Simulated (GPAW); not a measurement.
## 1T-VO2 monolayer: simulated STM images

What would a tunnelling microscope show on 1T-VO2 monolayer?

Method: GPAW, PAW setups; layer in a repeated cell with vacuum, relaxation of atoms and in-plane cell, in the first sound run; inputs show where later runs differ, in GPAW 26.7.0.

### 1. The starting structure

The cell holds 3 atoms: 2 O and 1 V. Cell: a = 2.965 Å, b = 2.965 Å, c = 20.282 Å, α = 90.0°, β = 90.0°, γ = 120.0°. Vacuum lies along c.

### 2. Relaxing the atoms

The atoms are relaxed first, since the surface dipole, and with it the work function, follows the positions of the outer layers.

File run.py:

```python
import json
import numpy as np
from ase import Atoms
from ase.filters import FrechetCellFilter
from ase.optimize import BFGS
from gpaw import GPAW, PW

slab = Atoms(
    ['O', 'V', 'O'],
    positions=[
        [1.48237, 0.85584, 9.00000],
        [0.00000, 0.00000, 10.14078],
        [-0.00000, 1.71169, 11.28155]],
    cell=[[2.96473, 0.0, 0.0], [-1.48237, 2.56753, 0.0], [0.0, 0.0, 20.2816]],
    pbc=[True, True, True],
    magmoms=[0.0, 1.0, 0.0])

slab.calc = GPAW(mode=PW(600), xc='PBE', kpts={'size': (12, 12, 1), 'gamma': True},
                 occupations={'name': 'fermi-dirac', 'width': 0.05}, nbands='160%',
                 convergence={'density': 1e-05}, maxiter=200,
                 symmetry={'tolerance': 1e-3}, txt='slab.txt')
result = {}
# The in-plane cell is free; stress needs a cell that repeats along all three vectors
path = []
opt = BFGS(FrechetCellFilter(slab, mask=[1, 1, 0, 0, 0, 1]), maxstep=0.2)
opt.attach(lambda: path.append((slab.get_potential_energy(), slab.positions.tolist(), slab.get_forces().tolist())))
result['relaxed'] = bool(opt.run(fmax=0.02, steps=45))
result['path'] = path
result['cell'] = slab.cell.tolist()
print('in-plane lattice', slab.cell.cellpar().round(4)[[0, 1, 5]])
energy = slab.get_potential_energy()
fermi = slab.calc.get_fermi_level()
v = slab.calc.get_electrostatic_potential().mean((0, 1)) - fermi
n = slab.calc.get_pseudo_density().mean((0, 1))
L = slab.cell[2, 2]
z = np.arange(len(v)) * L / len(v)
low, high = slab.positions[:, 2].min(), slab.positions[:, 2].max()
below, above = np.interp([low - 6.8, high + 6.8], z, v)
slopes = [np.interp(x, z, np.gradient(v, z)) for x in (low - 6.8, high + 6.8)]
eps = np.array([[slab.calc.get_eigenvalues(k, s) for k in range(len(slab.calc.get_ibz_k_points()))]
                for s in range(slab.calc.get_number_of_spins())]) - fermi
top, bottom = eps[eps < 0].max(), eps[eps > 0].min()
dipole = slab.get_dipole_moment()[2]
print(f'energy {energy:.4f} eV, Fermi level {fermi:.4f} eV, dipole {dipole:.5f} e A')
print(f'potential 6.8 A off the faces, from the Fermi level: lower {below:.4f} eV, upper {above:.4f} eV')
print(f'slope of the potential there: lower {slopes[0]:.5f}, upper {slopes[1]:.5f} eV/A')
print(f'nearest levels on the mesh: {top:.4f} and {bottom:.4f} eV')
print('magnetic moment', round(slab.get_magnetic_moment(), 3))
result.update(energy=energy, fermi=fermi, dipole=dipole, below=below, above=above, slopes=slopes, edges=[top, bottom],
              z=z.tolist(), v=v.tolist(), n=n.tolist(), positions=slab.positions.tolist(),
              forces=slab.get_forces(apply_constraint=False).tolist(), moments=slab.get_magnetic_moments().tolist())
json.dump(result, open('result.json', 'w'))
```

Run with:

```console
$ OMP_NUM_THREADS=1 OPENBLAS_NUM_THREADS=1 python run.py
```

The program printed:

```text
Step          Energy          fmax
BFGS:    0      -24.704261        2.635812
BFGS:    1      -24.963613        1.978245
BFGS:    2      -25.166011        0.863895
BFGS:    3      -25.219266        0.179385
BFGS:    4      -25.217097        0.077431
BFGS:    5      -25.215922        0.063021
BFGS:    6      -25.211277        0.062899
BFGS:    7      -25.209631        0.028770
BFGS:    8      -25.209644        0.004414
in-plane lattice [  2.8536   2.8536 120.0001]
energy -25.2030 eV, Fermi level -3.8593 eV, dipole -0.00038 e A
potential 6.8 A off the faces, from the Fermi level: lower 6.6286 eV, upper 6.6309 eV
slope of the potential there: lower -0.00070, upper -0.00026 eV/A
nearest levels on the mesh: -0.0045 and 0.0122 eV
magnetic moment 1.0
```

Elapsed: 12 min, on 1 thread of Arm Neoverse V1, shared host; peak memory 0.4 GiB.

This step gave:

| Quantity | Value |
| --- | --- |
| dipole along the normal | -3.81e-4 e·Å |
| levels nearest the Fermi level on the mesh | -0.004541, 0.01225 eV from the Fermi level |
| site moments | -0.008182, 0.9420, -0.008182 μB |
| sum of the site moments | 0.9256 μB |

Table of electrostatic potential energy of an electron (without an applied field's), less the Fermi level, planar mean by z:

```csv
z (Å),"electrostatic potential energy of an electron (without an applied field's), less the Fermi level, planar mean (eV)"
0.0,6.63
0.5,6.63
1.0,6.63
1.5,6.63
2.0,6.63
2.5,6.63
3.0,6.63
3.5,6.63
4.0,6.63
4.5,6.63
5.0,6.63
5.5,6.63
6.0,6.62
6.5,6.62
7.0,6.61
7.5,6.55
8.0,6.19
8.5,3.63
9.0,-9.91
9.5,-10.2
10.0,-18.7
10.5,-14.2
11.0,-12.1
11.5,-2.12
12.0,5.37
12.5,6.44
13.0,6.60
13.5,6.63
14.0,6.63
14.5,6.63
15.0,6.63
15.5,6.63
16.0,6.63
16.5,6.63
17.0,6.63
17.5,6.63
18.0,6.63
18.5,6.63
19.0,6.63
19.5,6.63
20.0,6.63
```

The pseudo valence density, planar mean oscillates, so the rows of the table below give means over windows of 0.5 Å about each position, cut where the curve ends. Its maxima inside the range that stand out by 2 % of the span (Å: e/Å³): 9.13: 1.07, 10.14: 2.13, 11.15: 1.07. Its minima: 9.46: 0.889, 10.82: 0.889.

The pseudo valence density, planar mean by z; means over each step:

```csv
z (Å),"pseudo valence density, planar mean (e/Å³)"
6.5,1.5e-4
7.0,9.5e-4
7.5,0.00619
8.0,0.0436
8.5,0.296
9.0,0.906
9.5,0.977
10.0,1.75
10.5,1.32
11.0,0.984
11.5,0.648
12.0,0.135
12.5,0.0189
13.0,0.00278
13.5,4.4e-4
14.0,7.2e-5
```

Site moment by atom:

```csv
atom,site moment (μB)
O1,-0.008
V2,0.942
O3,-0.008
```

The relaxation lowered the energy of the cell by 0.506 eV (energies extrapolated to zero smearing; the optimiser's log prints free energies). The largest force left on a free atom is 0.0041 eV/Å.

### 3. Plane waves, PBE

The work function is the vacuum plateau of the electrostatic potential less the Fermi level; a dipole layer lets the two faces have plateaus of their own.

This step: GPAW, PAW setups; slab in vacuum (GPAW 26.7.0).

The cell differs from the one that the last finished run ended in (c 20.282 → 20.047 Å).

File run.py:

```python
import json
import numpy as np
from ase import Atoms
from ase.dft.stm import STM
from gpaw import GPAW, PW

slab = Atoms(
    ['O', 'V', 'O'],
    positions=[
        [1.42682, 0.82377, 9.00000],
        [-0.00000, -0.00000, 10.02344],
        [-0.00000, 1.64755, 11.04687]],
    cell=[[2.85364, -0.0, 0.0], [-1.42682, 2.47132, 0.0], [0.0, 0.0, 20.0469]],
    pbc=[True, True, False],
    magmoms=[0.0, 1.0, 0.0])

slab.calc = GPAW(mode=PW(500), xc='PBE', kpts={'size': (12, 12, 1), 'gamma': True},
                 occupations={'name': 'fermi-dirac', 'width': 0.05}, nbands='160%',
                 convergence={'density': 1e-05}, maxiter=200,
                 poissonsolver={'dipolelayer': 'xy'},
                 symmetry={'tolerance': 1e-3}, txt='slab.txt')
result = {}
energy = slab.get_potential_energy()
fermi = slab.calc.get_fermi_level()
v = slab.calc.get_electrostatic_potential().mean((0, 1)) - fermi
n = slab.calc.get_pseudo_density().mean((0, 1))
L = slab.cell[2, 2]
z = np.arange(len(v)) * L / len(v)
low, high = slab.positions[:, 2].min(), slab.positions[:, 2].max()
below, above = np.interp([low - 6.8, high + 6.8], z, v)
slopes = [np.interp(x, z, np.gradient(v, z)) for x in (low - 6.8, high + 6.8)]
eps = np.array([[slab.calc.get_eigenvalues(k, s) for k in range(len(slab.calc.get_ibz_k_points()))]
                for s in range(slab.calc.get_number_of_spins())]) - fermi
top, bottom = eps[eps < 0].max(), eps[eps > 0].min()
dipole = slab.get_dipole_moment()[2]
print(f'energy {energy:.4f} eV, Fermi level {fermi:.4f} eV, dipole {dipole:.5f} e A')
print(f'potential 6.8 A off the faces, from the Fermi level: lower {below:.4f} eV, upper {above:.4f} eV')
print(f'slope of the potential there: lower {slopes[0]:.5f}, upper {slopes[1]:.5f} eV/A')
print(f'nearest levels on the mesh: {top:.4f} and {bottom:.4f} eV')
print('magnetic moment', round(slab.get_magnetic_moment(), 3))
result.update(energy=energy, fermi=fermi, dipole=dipole, below=below, above=above, slopes=slopes, edges=[top, bottom],
              z=z.tolist(), v=v.tolist(), n=n.tolist(), positions=slab.positions.tolist(),
              forces=slab.get_forces(apply_constraint=False).tolist(), moments=slab.get_magnetic_moments().tolist())

# Images need the states of the whole zone, up to time reversal
slab.calc = slab.calc.fixed_density(symmetry={'point_group': False}, txt='states.txt', nbands='250%',
                                    convergence={'bands': 'CBM+1.3'})
stm = STM(slab)
result['stm'] = []
for bias in [-1.0, 1.0]:
    height = high + 4.0
    current = stm.get_averaged_current(bias, height)
    x, y, h = stm.scan(bias, current)
    i, f = divmod(height / L * stm.ldos.shape[2], 1)
    I = abs((1 - f) * stm.ldos[:, :, int(i)] + f * stm.ldos[:, :, int(i) + 1])
    print(f'bias {bias} V: mean current at 4.0 A {current:.4e}, corrugation {np.ptp(h):.4f} A')
    result['stm'].append(dict(bias=bias, current=current, h=(h - high).tolist(), I=I.tolist()))
json.dump(result, open('result.json', 'w'))
```

The program printed:

```text
energy -24.5275 eV, Fermi level -3.8208 eV, dipole -0.00020 e A
potential 6.8 A off the faces, from the Fermi level: lower 6.6239 eV, upper 6.6295 eV
slope of the potential there: lower -0.00098, upper 0.00098 eV/A
nearest levels on the mesh: -0.0059 and 0.0114 eV
magnetic moment 1.0
bias -1.0 V: mean current at 4.0 A 1.3469e-07, corrugation 0.4469 A
bias 1.0 V: mean current at 4.0 A 6.5158e-07, corrugation 0.1906 A
```

Wall time 3.8 min (1 thread); peak memory 0.61 GiB.

Numbers from this step:

| Property | Result |
| --- | --- |
| dipole along the normal | -2.01e-4 e·Å |
| levels nearest the Fermi level on the mesh | -0.005916, 0.01143 eV from the Fermi level |
| upper work function | 6.629 eV |
| lower work function | 6.624 eV |
| site moments | -0.008339, 0.9423, -0.008339 μB |
| corrugation -1 | 0.4469 Å |
| corrugation 1 | 0.1906 Å |

Electrostatic potential energy of an electron (without an applied field's), less the Fermi level, planar mean against z:

z (Å), electrostatic potential energy of an electron (without an applied field's), less the Fermi level, planar mean (eV) and a bar from the least value:
```
      0.0        6.6 ##############################
      0.5        6.6 ##############################
      1.0        6.6 ##############################
      1.5        6.6 ##############################
      2.0        6.6 ##############################
      2.5        6.6 ##############################
      3.0        6.6 ##############################
      3.5        6.6 ##############################
      4.0        6.6 ##############################
      4.5        6.6 ##############################
      5.0        6.6 ##############################
      5.5        6.6 ##############################
      6.0        6.6 ##############################
      6.5        6.6 ##############################
      7.0        6.6 ##############################
      7.5        6.5 ##############################
      8.0        5.9 #############################
      8.5        1.9 #########################
      9.0      -12.6 ########
      9.5      -11.1 ##########
     10.0      -19.8 
     10.5      -11.8 #########
     11.0      -12.9 ########
     11.5        0.9 ########################
     12.0        5.8 #############################
     12.5        6.5 ##############################
     13.0        6.6 ##############################
     13.5        6.6 ##############################
     14.0        6.6 ##############################
     14.5        6.6 ##############################
     15.0        6.6 ##############################
     15.5        6.6 ##############################
     16.0        6.6 ##############################
     16.5        6.6 ##############################
     17.0        6.6 ##############################
     17.5        6.6 ##############################
     18.0        6.6 ##############################
     18.5        6.6 ##############################
     19.0        6.6 ##############################
     19.5        6.6 ##############################
```

The pseudo valence density, planar mean oscillates, so the rows of the table below give means over windows of 0.5 Å about each position, cut where the curve ends. Its maxima inside the range that stand out by 2 % of the span (Å: e/Å³): 8.97: 1.06, 9.93: 2.03, 11.07: 1.06. Its minima: 9.36: 0.888, 10.69: 0.888.

The pseudo valence density, planar mean by z; means over each step:

z (Å), pseudo valence density, planar mean (e/Å³) and a bar:
```
      6.0       0.00 
      6.5       0.00 
      7.0       0.00 
      7.5       0.01 
      8.0       0.07 #
      8.5       0.43 #######
      9.0       0.97 ################
      9.5       1.06 #################
     10.0       1.85 ##############################
     10.5       1.13 ##################
     11.0       0.99 ################
     11.5       0.48 ########
     12.0       0.09 #
     12.5       0.01 
     13.0       0.00 
     13.5       0.00 
     14.0       0.00
```

Tip height over the top atom over a1 and a2. Sample bias -1 V, constant current at the mean current 4.0 Å over the top atom.

Values in Å, 15 rows by 15 columns:
```
3.93 3.95 4.02 3.94 3.94 3.94 4.23 4.27 4.23 3.94 3.94 3.94 4.02 3.95 3.93
4.00 4.02 3.84 3.84 3.92 3.92 4.29 4.29 3.92 3.92 3.84 3.84 4.02 4.00 3.99
4.03 3.94 3.84 3.94 3.98 4.25 4.27 4.25 3.98 3.94 3.84 3.94 4.03 4.07 4.07
4.01 3.94 3.92 3.98 4.24 4.23 4.23 4.24 3.98 3.92 3.94 4.01 4.07 4.08 4.07
4.00 3.94 3.92 4.25 4.23 4.00 4.23 4.25 3.92 3.94 4.00 4.05 4.06 4.06 4.05
3.98 4.23 4.29 4.27 4.23 4.23 4.27 4.29 4.23 3.98 4.01 3.96 4.07 3.96 4.01
4.07 4.27 4.29 4.25 4.24 4.25 4.29 4.27 4.07 4.01 3.99 4.08 4.08 3.99 4.01
4.07 4.23 3.92 3.98 3.98 3.92 4.23 4.07 4.02 4.02 4.07 4.10 4.07 4.02 4.02
3.98 3.94 3.92 3.94 3.92 3.94 3.98 4.01 4.02 4.07 4.11 4.11 4.07 4.02 4.01
4.00 3.94 3.84 3.84 3.94 4.00 4.01 3.99 4.07 4.11 4.13 4.11 4.07 3.99 4.01
4.01 3.94 3.84 3.94 4.01 4.05 3.96 4.08 4.10 4.11 4.11 4.10 4.08 3.96 4.05
4.03 4.02 4.02 4.03 4.07 4.06 4.07 4.08 4.07 4.07 4.07 4.08 4.07 4.06 4.07
4.00 3.95 4.00 4.07 4.08 4.06 3.96 3.99 4.02 4.02 3.99 3.96 4.06 4.08 4.07
3.93 3.93 3.99 4.07 4.07 4.05 4.01 4.01 4.02 4.01 4.01 4.05 4.07 4.07 3.99
3.91 3.93 4.00 4.03 4.01 4.00 3.98 4.07 4.07 3.98 4.00 4.01 4.03 4.00 3.93
```
Columns: a1 from 0 to 0.933; rows upwards: a2 from 0 to 0.933.

Local density of states summed over the bias window over a1 and a2. Sample bias -1 V, constant height 4.0 Å over the top atom.

Ten even steps from '_' (1.01 × 1e-7 arbitrary) to '@' (2.39 × 1e-7 arbitrary):
```
__..::..______..______..::..__
::::..________________..::::::
::..____..........____..::====
::____..::::::::..____::======
::____..::::::..____::--------
..____..::::..____..::::::::::
--..__..::..__..--::::----::::
--____....____------==++==----
..__________..::--==####==--::
::________::::::==##@@##==::::
::......::--::--++####++--::--
::::::::==--::--======--::--==
::..::====--::::----::::--====
____::====--::::--::::--====::
____::::::::..----..::::::::__
```
Columns: a1 from 0 to 0.933; rows upwards: a2 from 0 to 0.933.

Tip height over the top atom over a1 and a2. Sample bias 1 V, constant current at the mean current 4.0 Å over the top atom.

Ten even steps from '0' (3.90 Å) to '9' (4.09 Å):
```
333212212212333
531023223201356
720354345302788
712564465217999
423444443248998
222344322268986
212464212358853
223553222478742
222322234688643
410014657898756
721278888888888
733799987678999
535899854458998
336898632368986
235774222247753
```
Columns: a1 from 0 to 0.933; rows upwards: a2 from 0 to 0.933.

Local density of states summed over the bias window over a1 and a2. Sample bias 1 V, constant height 4.0 Å over the top atom.

Ten even steps from '0' (5.19 × 1e-7 arbitrary) to '9' (8.59 × 1e-7 arbitrary):
```
222112101211222
420022112200245
510243234201577
412453354214787
322332332236776
111233211146764
101353101245542
112442110356530
122222123588532
310013445898544
410146656886566
522577755555777
424787643346787
225776420246775
124543111134542
```
Columns: a1 from 0 to 0.933; rows upwards: a2 from 0 to 0.933.

Force by atom:

```csv
atom,x (eV/Å),y (eV/Å),z (eV/Å),size
O1,0.0000,0.0000,-0.0659,0.0659
V2,0.0000,0.0000,0.0000,0.0000
O3,0.0000,0.0000,0.0659,0.0659
```

The potential is flat to 9.8e-4 eV/Å where it is read, so the vacuum is wide enough.

### 4. A changed run

One more run, with changed settings.

run.py: that of step 3 with these lines changed.

```diff
@@ -3,3 +3,2 @@
 from ase import Atoms
-from ase.dft.stm import STM
 from gpaw import GPAW, PW
@@ -16,5 +15,5 @@
 
-slab.calc = GPAW(mode=PW(500), xc='PBE', kpts={'size': (12, 12, 1), 'gamma': True},
+slab.calc = GPAW(mode=PW(500), xc='PBE', kpts={'size': (1, 1, 1), 'gamma': True},
                  occupations={'name': 'fermi-dirac', 'width': 0.05}, nbands='160%',
-                 convergence={'density': 1e-05}, maxiter=200,
+                 convergence={'density': 1e-05}, maxiter=50,
                  poissonsolver={'dipolelayer': 'xy'},
@@ -43,16 +42,2 @@
               forces=slab.get_forces(apply_constraint=False).tolist(), moments=slab.get_magnetic_moments().tolist())
-
-# Images need the states of the whole zone, up to time reversal
-slab.calc = slab.calc.fixed_density(symmetry={'point_group': False}, txt='states.txt', nbands='250%',
-                                    convergence={'bands': 'CBM+1.3'})
-stm = STM(slab)
-result['stm'] = []
-for bias in [-1.0, 1.0]:
-    height = high + 4.0
-    current = stm.get_averaged_current(bias, height)
-    x, y, h = stm.scan(bias, current)
-    i, f = divmod(height / L * stm.ldos.shape[2], 1)
-    I = abs((1 - f) * stm.ldos[:, :, int(i)] + f * stm.ldos[:, :, int(i) + 1])
-    print(f'bias {bias} V: mean current at 4.0 A {current:.4e}, corrugation {np.ptp(h):.4f} A')
-    result['stm'].append(dict(bias=bias, current=current, h=(h - high).tolist(), I=I.tolist()))
 json.dump(result, open('result.json', 'w'))
```

The program printed:

```text
energy -20.7815 eV, Fermi level -4.4494 eV, dipole -0.00020 e A
potential 6.8 A off the faces, from the Fermi level: lower 7.3438 eV, upper 7.3493 eV
slope of the potential there: lower -0.00092, upper 0.00092 eV/A
nearest levels on the mesh: -0.0012 and 0.0012 eV
magnetic moment 1.0
```

Wall time 5.6 s (1 thread); peak memory 0.17 GiB.

The run finished. A setting was moved off its sound value on purpose, so it serves as a test and not as the result.

The fault put into the input: one k-point (kpts = [1, 1]).

Side by side:

```csv
quantity,this run,sound run,difference
upper work function (eV),7.3493,6.6295,0.720
lower work function (eV),7.3438,6.6239,0.720
sum of the site moments (μB),0.93773,0.92562,0.0121
```

One result that differs is the lower work function, 7.34 eV against 6.62 eV.

### 5. Summary of results

```
work function, upper and lower face : 6.629 and 6.624 eV
dipole along the normal             : -2.0e-4 e Å
corrugation at -1 V                 : 0.447 Å as printed, 0.21 Å or less without short-wave noise
corrugation at 1 V                  : 0.191 Å as printed, 0.11 Å or less without short-wave noise
```

In words: At -1 V and 1 V GPAW's map carries short-wave noise, which can't be real at this height: without waves under 1.5 Å it spans 0.21 Å against 0.45 Å printed and 0.11 Å against 0.19 Å printed. The reading below uses the filtered value, which may still be too high. The corrugation at constant current is largest at -1 V, where the tip height varies by 0.21 Å over the cell. Negative sample bias images filled states, positive bias empty ones. The images are of Tersoff-Hamann type: an s-wave tip, no tip-sample forces, heights closer than in a microscope. The starting lattice was a guess from atomic radii; the relaxation moved it by -4 %. The small printed dipole stands for a step of 5.2 meV from the lower to the upper face, and the probes find 5.6 meV; values this small are near the numerical noise of both. One magnetic start was tried; another order may lie lower. The layer's cell and atoms come from the relaxation; spin-orbit coupling and temperature are left out.

[Logs are printed without paths, hosts, clocks, repeated set-up lines and the standing remarks that a program may print on its own settings, such as how far it seeks lower states.]

[Hosts, paths, dates, database ids (printed as entryN), source tags and the programs' standing remarks are cut or masked in the printed files.]
